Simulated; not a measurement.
## Dielectric response of AlP (110) films

Aim: the electronic and static ε of zincblende AlP (110) from films of several thicknesses in a field.

Calculated with an electronic-structure code; plane-wave DFT, PBE, built-in PAW (set soft_1); PAW set soft_1, in the first sound run; inputs show where later runs differ.

### Step 1. Starting point

The cell holds 10 atoms: 5 Al and 5 P. Its edges and angles: a = 3.861 Å, b = 5.460 Å, c = 25.722 Å, α = 90.0°, β = 90.0°, γ = 90.0°. It derives from AlP (zincblende AlP). Vacuum lies along c.

### Step 2. Relaxation, 10 atoms, units 5

The structure is relaxed first, because levels and dipoles at a surface follow the positions of the outer atoms.

File input.yaml:

```yaml
crystal:
  lattice:
    - [3.86080303, 0.0, 0.0]
    - [0.0, 5.46, 0.0]
    - [0.0, 0.0, 25.7216060506]
  atoms:
    - { symbol: Al, position: [0.5, 0.5, 0.3499003904] }
    - { symbol: P, position: [0.0, 0.75, 0.3499003904] }
    - { symbol: Al, position: [0.0, 0.0, 0.4249501952] }
    - { symbol: P, position: [0.5, 0.25, 0.4249501952] }
    - { symbol: Al, position: [0.5, 0.5, 0.5] }
    - { symbol: P, position: [0.0, 0.75, 0.5] }
    - { symbol: Al, position: [0.0, 0.0, 0.5750498048] }
    - { symbol: P, position: [0.5, 0.25, 0.5750498048] }
    - { symbol: Al, position: [0.5, 0.5, 0.6500996096] }
    - { symbol: P, position: [0.0, 0.75, 0.6500996096] }
kpoints:
  mp_grid: { grid: [8, 6, 1] }
hamiltonian:
  xc: pbe
  pseudopotentials: { kind: paw, paw: { folder: soft_1 } }
scf:
  occupations: { method: fixed }
  convergence: { dr2_threshold: 1.0e-09 }
efield:
  axis: 3
  dipole_correction: true
  ramp_position: 0.97
  ramp_width: 0.06
relax:
  f_tol: 0.003
  max_steps: 100
output:
  write_potential: true
  write_density: true
  volumetric_format: npy
```

Launch:

```sh
dft run input.yaml --threads 4 --pin off --max-ram 8192MiB --backend cpu --events-out ev --progress --plain --runs-dir out
```

Numbers of over 12 decimals in the logs are rounded to 6 here.

Output:

```text
Engine: dft, aarch64-unknown-linux-gnu
Pseudopotentials: kind: paw
Pseudopotential: Al, paw, valence charge 3, recommended cutoff 420 eV (normal), soft_1/Al.paw
Pseudopotential: P, paw, valence charge 5, recommended cutoff 420 eV (normal), soft_1/P.paw
Functional definition: PBE
  parameter kappa = 0.804
  parameter beta = 0.066725
  exchange = pbe_x(kappa = kappa, mu = beta*pi^2/3)
  correlation = pbe_c(beta = beta)
Crystal: 10 atoms, lattice volume = 542.211 Å³
Basis set: ecut = 420 eV, 10639 PW (Γ), exchange–correlation on 54×80×360 points (8 copies of the dense FFT grid, shifted against one another)
Bands: 30, of which v1, the nominal top of the filled ones, is band 20 counted from 1 (19 counted from 0)
Symmetry: 2 space group operations
k-points: 20 of 48 (time reversal used)
Non-local potential: Al, projectors of the file, l = 0: 2, l = 1: 2, l = 2: 1
Non-local potential: P, projectors of the file, l = 0: 2, l = 1: 2, l = 2: 1
PAW form: soft (Blöchl's): semilocal exchange-correlation on the pseudo side does not see the compensation charge
PAW one-centre angular grid: Al, 110 points (default); XC on 64 Gauss nodes
PAW one-centre angular grid: P, 110 points (default); XC on 64 Gauss nodes
Initial density: superposition of atomic densities (neutral atoms: chi_scale 0, normalization atom)
Initial wavefunctions: pseudopotential atomic-orbital guess
Functional: x = pbe(κ = 0.804, μ = 0.219515), c = pbe(β = 0.066725)
SCF iter   1: F=—  HF=-6471.697516 eV  |F-HF|=—  |Δ(HF+E_count)|=         —  Δρ=3.14e-2  dr2=1.14e1  ethr=3.10e-3  p=0.000 e·Å  D=2.00e-15 V/Å  ΔV_dip=-0.00 eV  dr2_dipole=6.00e-8  V_vac-E_F(+/−)=7.32/7.32 eV  ⟨swp⟩=6.2  Hψ=3145  notcnv=0  defer=157
efield: sawtooth ramp at fractional position 0.9700 (set: `efield.ramp_position`, or a place that a band, a saddle search or an elastic batch's reference lends), width 0.0600; the density the first Hamiltonian is built on has a dipole p = 0.000 e·Å; the dipole correction subtracts the counter field D = 2.00e-15 V/Å, which shifts the + side's vacuum level by -0.00 eV against the − side's; the planar-averaged density in the ramp window peaks in size at 9.1e-9 e/Å³
preconditioner: auto → Resta (q_TF=auto, 1.767 Å⁻¹)  ε∞=2.4  [insulator: Δε(μ)=1.970 eV  Ē_g=8.427 eV  n_scr=46 (ndim 8)  ℏωp=10.1 eV  f_vac=0.522  ε∞_Penn≈2.4  vacuum switching on, ρ_ref=5.2e-3 e/Å³]
SCF iter   2: F=—  HF=-6468.665893 eV  |F-HF|=—  |Δ(HF+E_count)|=    3.03e0  Δρ=1.31e-2  dr2=1.14e0  ethr=3.10e-3  p=-0.000 e·Å  D=-4.31e-5 V/Å  ΔV_dip=0.00 eV  dr2_dipole=1.42e-7  V_vac-E_F(+/−)=5.27/5.27 eV  ⟨swp⟩=4.0  Hψ=1326  notcnv=0  defer=158  κ⁻¹=1.0e0(r=1)
density mixer auto → broyden: gapped, with many states about μ (density of states about μ 0.33 of a free-electron gas's, 46 screened modes)
SCF iter   3: F=—  HF=-6468.459565 eV  |F-HF|=—  |Δ(HF+E_count)|=   2.06e-1  Δρ=6.12e-3  dr2=2.20e-1  ethr=2.86e-3  p=0.000 e·Å  D=3.24e-5 V/Å  ΔV_dip=-0.00 eV  dr2_dipole=1.63e-7  V_vac-E_F(+/−)=5.03/5.03 eV  ⟨swp⟩=2.6  Hψ=826  notcnv=0  defer=159  κ⁻¹=7.5e-2(r=2)
SCF iter   4: F=—  HF=-6468.439514 eV  |F-HF|=—  |Δ(HF+E_count)|=   2.01e-2  Δρ=2.33e-3  dr2=3.53e-2  ethr=5.50e-4  p=-0.000 e·Å  D=-4.28e-5 V/Å  ΔV_dip=0.00 eV  dr2_dipole=3.16e-7  V_vac-E_F(+/−)=4.81/4.81 eV  ⟨swp⟩=2.6  Hψ=818  notcnv=0  defer=158  κ⁻¹=1.2e-2(r=3)
SCF iter   5: F=—  HF=-6468.441540 eV  |F-HF|=—  |Δ(HF+E_count)|=   2.03e-3  Δρ=5.48e-4  dr2=2.03e-3  ethr=8.83e-5  p=0.000 e·Å  D=5.72e-5 V/Å  ΔV_dip=-0.00 eV  dr2_dipole=5.36e-7  V_vac-E_F(+/−)=4.78/4.78 eV  ⟨swp⟩=2.6  Hψ=893  notcnv=0  defer=160  κ⁻¹=5.5e-4(r=4)
SCF iter   6: F=—  HF=-6468.442753 eV  |F-HF|=—  |Δ(HF+E_count)|=   1.21e-3  Δρ=2.18e-4  dr2=2.79e-4  ethr=5.08e-6  p=-0.000 e·Å  D=-1.05e-4 V/Å  ΔV_dip=0.00 eV  dr2_dipole=1.93e-6  V_vac-E_F(+/−)=4.76/4.75 eV  ⟨swp⟩=2.9  Hψ=938  notcnv=0  defer=160  κ⁻¹=3.6e-5(r=5)
SCF iter   7: F=—  HF=-6468.443006 eV  |F-HF|=—  |Δ(HF+E_count)|=   2.53e-4  Δρ=6.49e-5  dr2=6.66e-5  ethr=6.97e-7  p=0.001 e·Å  D=2.49e-4 V/Å  ΔV_dip=-0.01 eV  dr2_dipole=1.05e-5  V_vac-E_F(+/−)=4.75/4.76 eV  ⟨swp⟩=2.0  Hψ=823  notcnv=0  defer=160  κ⁻¹=1.3e-5(r=6)
SCF iter   8: F=—  HF=-6468.443025 eV  |F-HF|=—  |Δ(HF+E_count)|=   1.88e-5  Δρ=3.61e-5  dr2=1.82e-5  ethr=1.66e-7  p=-0.000 e·Å  D=-1.34e-4 V/Å  ΔV_dip=0.00 eV  dr2_dipole=2.98e-6  V_vac-E_F(+/−)=4.75/4.75 eV  ⟨swp⟩=2.6  Hψ=762  notcnv=0  defer=160  κ⁻¹=2.3e-6(r=7)
SCF iter   9: F=—  HF=-6468.443030 eV  |F-HF|=—  |Δ(HF+E_count)|=   4.83e-6  Δρ=1.49e-5  dr2=2.32e-6  ethr=4.55e-8  p=0.000 e·Å  D=1.54e-5 V/Å  ΔV_dip=-0.00 eV  dr2_dipole=4.09e-8  V_vac-E_F(+/−)=4.75/4.75 eV  ⟨swp⟩=2.5  Hψ=855  notcnv=0  defer=160  κ⁻¹=4.2e-7(r=8)
SCF iter  10: F=—  HF=-6468.442953 eV  |F-HF|=—  |Δ(HF+E_count)|=   7.65e-5  Δρ=4.23e-6  dr2=1.70e-7  ethr=5.79e-9  p=-0.000 e·Å  D=-5.13e-7 V/Å  ΔV_dip=0.00 eV  dr2_dipole=1.10e-10  V_vac-E_F(+/−)=4.75/4.75 eV  ⟨swp⟩=2.1  Hψ=887  notcnv=0  defer=160  κ⁻¹=3.6e-7(r=8)
SCF iter  11: F=—  HF=-6468.442953 eV  |F-HF|=—  |Δ(HF+E_count)|=   9.21e-8  Δρ=1.30e-6  dr2=1.18e-8  ethr=4.24e-10  p=0.000 e·Å  D=5.65e-7 V/Å  ΔV_dip=-0.00 eV  dr2_dipole=8.23e-11  V_vac-E_F(+/−)=4.75/4.75 eV  ⟨swp⟩=2.0  Hψ=862  notcnv=0  defer=160  κ⁻¹=2.0e-7(r=8)
SCF iter  12: F=—  HF=-6468.442953 eV  |F-HF|=—  |Δ(HF+E_count)|=   9.90e-9  Δρ=5.48e-7  dr2=1.73e-9  ethr=2.96e-11  p=-0.000 e·Å  D=-1.93e-7 V/Å  ΔV_dip=0.00 eV  dr2_dipole=5.81e-12  V_vac-E_F(+/−)=4.75/4.75 eV  ⟨swp⟩=2.1  Hψ=890  notcnv=0  defer=160  κ⁻¹=1.1e-7(r=8)
SCF iter  13: F=-6468.442953 eV  HF=-6468.442953 eV  |F-HF|=2.94e-10  |Δ(HF+E_count)|=   2.57e-9  Δρ=1.66e-7  dr2=2.20e-10  ethr=2.50e-12  p=-0.000 e·Å  D=-2.72e-8 V/Å  ΔV_dip=0.00 eV  dr2_dipole=8.14e-14  V_vac-E_F(+/−)=4.75/4.75 eV  ⟨swp⟩=9.6  Hψ=3601  notcnv=0
SCF 1 converged in 13 iterations: F = -6468.442953 eV  dr2 = 2.20e-10
  greatest PAW one-centre occupation: 0.782 electrons in one spin orbital (limit 2), on the P atom at site 9 (counted from 0), in its partial waves of l = 0
relax step   1: F+E_penalty+E_count = -6468.44295335 eV  Δ(F+E_penalty+E_count) = +0.000e0 eV  max|allowed force component| = 1.405e0 eV/Å  Δτ_max = 0.0000 Å  (13 SCF iters, accepted)
Initial density: handed on by an earlier stage of this run
Initial wavefunctions: those handed on with the density
iter 1 solved again at ethr=3.41e-4 eV; its pass at ethr=3.10e-3 eV (dr2=1.36e-1 eV) is discarded
[...]
SCF iter  11: F=-6469.791994 eV  HF=-6469.791994 eV  |F-HF|=1.59e-10  |Δ(HF+E_count)|=  7.58e-10  Δρ=1.61e-7  dr2=1.84e-10  ethr=2.50e-12  p=-0.000 e·Å  D=-5.51e-9 V/Å  ΔV_dip=0.00 eV  dr2_dipole=1.29e-14  V_vac-E_F(+/−)=5.61/5.61 eV  ⟨swp⟩=8.9  Hψ=3496  notcnv=0
SCF 3 converged in 11 iterations: F = -6469.791994 eV  dr2 = 1.84e-10
  greatest PAW one-centre occupation: 0.794 electrons in one spin orbital (limit 2), on the P atom at site 9 (counted from 0), in its partial waves of l = 0
relax step   3: F+E_penalty+E_count = -6469.79199441 eV  Δ(F+E_penalty+E_count) = -3.887e-1 eV  max|allowed force component| = 2.651e-1 eV/Å  Δτ_max = 0.1980 Å  (11 SCF iters, accepted)
[...]
relax step   4: F+E_penalty+E_count = -6469.83181075 eV  Δ(F+E_penalty+E_count) = -3.982e-2 eV  max|allowed force component| = 5.271e-2 eV/Å  Δτ_max = 0.0955 Å  (10 SCF iters, accepted)
[...]
relax step   5: F+E_penalty+E_count = -6469.83269406 eV  Δ(F+E_penalty+E_count) = -8.833e-4 eV  max|allowed force component| = 1.220e-2 eV/Å  Δτ_max = 0.0080 Å  (8 SCF iters, accepted)
[...]
relax step   6: F+E_penalty+E_count = -6469.83273973 eV  Δ(F+E_penalty+E_count) = -4.567e-5 eV  max|allowed force component| = 4.508e-3 eV/Å  Δτ_max = 0.0027 Å  (7 SCF iters, accepted)
SCF iter   1: F=—  HF=-6469.832821 eV  |F-HF|=—  |Δ(HF+E_count)|=         —  Δρ=1.27e-5  dr2=1.66e-6  ethr=2.26e-8  p=-0.000 e·Å  D=-8.48e-7 V/Å  ΔV_dip=0.00 eV  dr2_dipole=1.36e-10  V_vac-E_F(+/−)=5.65/5.65 eV  ⟨swp⟩=2.0  Hψ=1336  notcnv=0  defer=144
efield: sawtooth ramp at fractional position 0.9700 (set: `efield.ramp_position`, or a place that a band, a saddle search or an elastic batch's reference lends), width 0.0600; the density the first Hamiltonian is built on has a dipole p = -0.000 e·Å; the dipole correction subtracts the counter field D = -8.48e-7 V/Å, which shifts the + side's vacuum level by +0.00 eV against the − side's; the planar-averaged density in the ramp window peaks in size at 6.2e-9 e/Å³
preconditioner: auto → Resta (q_TF=auto, 1.767 Å⁻¹)  ε∞=2.6  [insulator: Δε(μ)=0.988 eV  Ē_g=7.994 eV  n_scr=46 (ndim 8)  ℏωp=10.1 eV  f_vac=0.547  ε∞_Penn≈2.6  vacuum switching on, ρ_ref=4.6e-3 e/Å³]
SCF iter   2: F=—  HF=-6469.832741 eV  |F-HF|=—  |Δ(HF+E_count)|=   7.95e-5  Δρ=5.34e-6  dr2=2.77e-7  ethr=4.15e-9  p=0.000 e·Å  D=1.05e-6 V/Å  ΔV_dip=-0.00 eV  dr2_dipole=9.11e-11  V_vac-E_F(+/−)=5.65/5.65 eV  ⟨swp⟩=2.4  Hψ=1015  notcnv=0  defer=89  κ⁻¹=1.0e0(r=1)
density mixer auto → broyden: gapped, where msr1 would fit the directions that read negative (density of states about μ 0.15 of a free-electron gas's, 46 screened modes)
SCF iter   3: F=—  HF=-6469.832741 eV  |F-HF|=—  |Δ(HF+E_count)|=   2.94e-8  Δρ=3.54e-6  dr2=6.45e-8  ethr=6.92e-10  p=-0.000 e·Å  D=-3.69e-7 V/Å  ΔV_dip=0.00 eV  dr2_dipole=4.00e-11  V_vac-E_F(+/−)=5.65/5.65 eV  ⟨swp⟩=2.0  Hψ=653  notcnv=0  defer=89  κ⁻¹=7.9e-2(r=2)
SCF iter   4: F=—  HF=-6469.832741 eV  |F-HF|=—  |Δ(HF+E_count)|=   2.22e-9  Δρ=1.10e-6  dr2=7.09e-9  ethr=1.61e-10  p=0.000 e·Å  D=7.10e-7 V/Å  ΔV_dip=-0.00 eV  dr2_dipole=3.57e-11  V_vac-E_F(+/−)=5.65/5.65 eV  ⟨swp⟩=2.1  Hψ=926  notcnv=0  defer=89  κ⁻¹=7.4e-3(r=3)
SCF iter   5: F=-6469.832741 eV  HF=-6469.832741 eV  |F-HF|=6.18e-11  |Δ(HF+E_count)|=  6.88e-10  Δρ=2.31e-7  dr2=4.80e-10  ethr=2.50e-12  p=-0.000 e·Å  D=-5.68e-7 V/Å  ΔV_dip=0.00 eV  dr2_dipole=7.32e-11  V_vac-E_F(+/−)=5.65/5.65 eV  ⟨swp⟩=7.2  Hψ=3845  notcnv=0
SCF 7 converged in 5 iterations: F = -6469.832741 eV  dr2 = 4.80e-10
relax step   7: F+E_penalty+E_count = -6469.83274116 eV  Δ(F+E_penalty+E_count) = -1.429e-6 eV  max|allowed force component| = 4.398e-4 eV/Å  Δτ_max = 0.0004 Å  (5 SCF iters, accepted)
NSCF: frozen V_eff on 20 k-points
the band table was solved once a step of the walk had ended and its energy, with any forces and stress, was formed, with the checks that follow a solve (4892 applications of the Hamiltonian). They found nothing against the state; the energy, forces and stress were not computed again (output.eigenvalues in the input reference)
WARN: The output density's exchange-correlation potential varies sharply where the density is thin. Do not read a vacuum level from v_tot or v_xc, or from such a field of the output density. On a cell that repeats whose density bears no net charge and no dipole along the vacuum's axis use v_es (v_loc + v_h of the components); under efield.dipole_correction with no amplitude use v_es + v_field, which holds any externa [...]
SCF converged after 5 iterations
Stability not checked: this state was not tested for a lower state beside it, because the mixer in use, unlike msr1, does not test its closes by its own steps (another_mixer; see scf.mixing.algorithm and scf.lower_state_search)
Free energy (F): -6469.832741 eV
Harris-Foulkes:  -6469.832741 eV  (|F-HF|=6.18e-11)
Internal energy: -6469.832741 eV  (E = F + TS)
E sigma→0 (E₀):  -6469.832741 eV
Fermi energy:    -1.620980 eV
Dipole field:    D = 0.000006 V/Å  (p = 0.000019 e·Å, saw-weighted, corrected)
Work function:   Φ+ = 5.6498 eV   Φ− = 5.6499 eV
Levels:          The Fermi level and band energies are counted from a zero that moves with the ramp; work functions are not
--- Per-component energies (eV) ---
  E_band       = -232.875180
  E_kinetic    = 452.179858
  E_local      = -11834.472884  (includes V_loc(G=0)·N_el)
  E_nonlocal   = 213.140063
  E_hartree    = 5719.583451
  E_xc         = -550.095531
  E_vxc        = -446.676337  (∫ρ·V_xc dr)
  E_paw        = -5138.381445  (= ΣΔE_a)
  E_vpaw       = -56.212410  (= ΣTr[D̂ρ^β])
  E_aug_tail   = -0.000011  (compensation charges beyond the density's cutoff)
  E_efield     = 0.000000  (sawtooth field / dipole correction)
  E_vefield    = 0.000000  (∫n·V_field dr)
  E_ewald      = 4668.213757
  E_smearing   = -0.000000  (= −TS)
  E_closure    = -0.000000  (closes the sum)
  Σ components = -6469.832741   (vs F -6469.832741, Δ=0.00e0)
--- Forces (eV/Å), atoms counted from 1 ---
  atom   1  Al     0.00000000     0.00008523    -0.00003350
  atom   2  P      0.00000000     0.00012196     0.00005864
  atom   3  Al     0.00000000    -0.00001133     0.00001612
  atom   4  P      0.00000000     0.00006784     0.00025722
  atom   5  Al     0.00000000    -0.00043923    -0.00000244
  atom   6  P      0.00000000    -0.00008066     0.00000104
  atom   7  Al     0.00000000    -0.00001191    -0.00001981
  atom   8  P      0.00000000     0.00006796    -0.00025672
  atom   9  Al     0.00000000     0.00008433     0.00003047
  atom  10  P      0.00000000     0.00012170    -0.00005922
  max |Σ_I F_I| component: 8.21e-6 eV/Å
--- Band table (eV; the first three rows and the last of 20) ---
  k-point 0: bands = [... 16 lower, -2.0119, -1.8980, -1.8911, -1.6210, 0.1625, 0.8672, 0.8738, 1.5235, ... 6 higher]
  k-point 1: bands = [... 16 lower, -2.1334, -1.9789, -1.8562, -1.8048, 0.3010, 0.9803, 1.1207, 1.5849, ... 6 higher]
  k-point 2: bands = [... 16 lower, -2.2159, -2.1950, -2.1460, -1.8442, 0.6509, 1.1464, 1.2971, 1.5051, ... 6 higher]
  k-point 19: bands = [... 16 lower, -2.9368, -2.6953, -2.0411, -1.8916, 0.3785, 1.0670, 1.7730, 2.1167, ... 6 higher]
--- Relaxed structure (7 steps of the walk, 7 accepted, 0 SCFs on fresh bases) ---
  F+E_penalty+E_count = -6469.83274116 eV   max|allowed force component| = 4.398e-4 eV/Å
  atoms:
    - { symbol: Al, position: [0.5, 0.553676, 0.365156] }
    - { symbol: P, position: [0.0, 0.759491, 0.340504] }
    - { symbol: Al, position: [0.0, -0.025311, 0.420924] }
    - { symbol: P, position: [0.5, 0.228225, 0.424185] }
    - { symbol: Al, position: [0.5, 0.480503, 0.500000] }
    - { symbol: P, position: [0.0, 0.737335, 0.500000] }
    - { symbol: Al, position: [0.0, -0.025311, 0.579076] }
    - { symbol: P, position: [0.5, 0.228225, 0.575815] }
    - { symbol: Al, position: [0.5, 0.553676, 0.634844] }
    - { symbol: P, position: [0.0, 0.759491, 0.659496] }
```

Run time: 52 s. Hardware: 4 threads of Arm Neoverse V1, shared host; peak memory 0.89 GiB; 3.4 min of CPU time.

The steps of the relaxation:

```csv
step,energy less that of the first step (eV),largest force component (eV/Å)
1,0.0000,1.4052
2,-0.9603,0.8990
3,-1.3490,0.2651
4,-1.3889,0.0527
5,-1.3897,0.0122
6,-1.3898,0.0045
7,-1.3898,0.0004
```

Forces are held to the 2 operations that the run works with; a distortion that breaks them can't arise in this run.

The atoms that moved most (Å):

```csv
atom,dx,dy,dz,length
Al1,0.000,0.293,0.392,0.490
Al9,0.000,0.293,-0.392,0.490
P10,0.000,0.052,0.242,0.247
P2,0.000,0.052,-0.242,0.247
Al3,0.000,-0.138,-0.104,0.173
Al7,0.000,-0.138,0.104,0.173
P4,0.000,-0.119,-0.020,0.121
P8,0.000,-0.119,0.020,0.121
```

Final coordinates:

```cif
data_structure
_symmetry_space_group_name_H-M 'P 1'
_symmetry_Int_Tables_number 1
_cell_length_a 3.8608
_cell_length_b 5.4600
_cell_length_c 25.7216
_cell_angle_alpha 90.000
_cell_angle_beta 90.000
_cell_angle_gamma 90.000
_cell_volume 542.21
loop_
_atom_site_label
_atom_site_type_symbol
_atom_site_fract_x
_atom_site_fract_y
_atom_site_fract_z
_atom_site_occupancy
Al1 Al 0.50000 0.55368 0.36516 1
P2 P 0.00000 0.75949 0.34050 1
Al3 Al 0.00000 0.97469 0.42092 1
P4 P 0.50000 0.22823 0.42418 1
Al5 Al 0.50000 0.48050 0.50000 1
P6 P 0.00000 0.73733 0.50000 1
Al7 Al 0.00000 0.97469 0.57908 1
P8 P 0.50000 0.22823 0.57582 1
Al9 Al 0.50000 0.55368 0.63484 1
P10 P 0.00000 0.75949 0.65950 1
```

This step gave:

* gap on the k-mesh: 0.9878 eV
* dipole along the normal: 1.92e-5 e·Å
* ionisation energy, upper face: 5.650 eV
* electron affinity, upper face: 4.662 eV

Running mean over 1.93 Å of the planar mean; the ramp of the sawtooth is left out. Table of electron's electrostatic potential energy less the highest filled level by z:

```csv
z (Å),electron's electrostatic potential energy less the highest filled level (eV)
4,5.65
5,5.65
6,5.62
7,5.18
8,1.65
9,-1.58
10,-2.53
11,-2.78
12,-2.22
13,-2.23
14,-2.28
15,-3.01
16,-2.42
17,-0.954
18,2.99
19,5.44
20,5.64
21,5.65
22,5.65
```

The relaxation took 7 steps and lowered the energy by 1.4 eV; the largest force on the free atoms ends at 4.4e-4 eV/Å.

The gap is 0.99 eV, with the valence edge 5.65 eV and the conduction edge 4.66 eV under the upper vacuum level.

(Part 1 of 5 ends here.)

[Logs are printed without paths, hosts, clocks, repeated set-up lines and the standing remarks that a program may print on its own settings, such as how far it seeks lower states.]

[Hosts, paths, dates, database ids (printed as entryN), source tags and the programs' standing remarks are cut or masked in the printed files.]

[Maps of the electrostatic potential energy from the program leave out the sawtooth potential of an applied field or a dipole correction, so their vacuum need not be flat; planar profiles and work functions include it.]
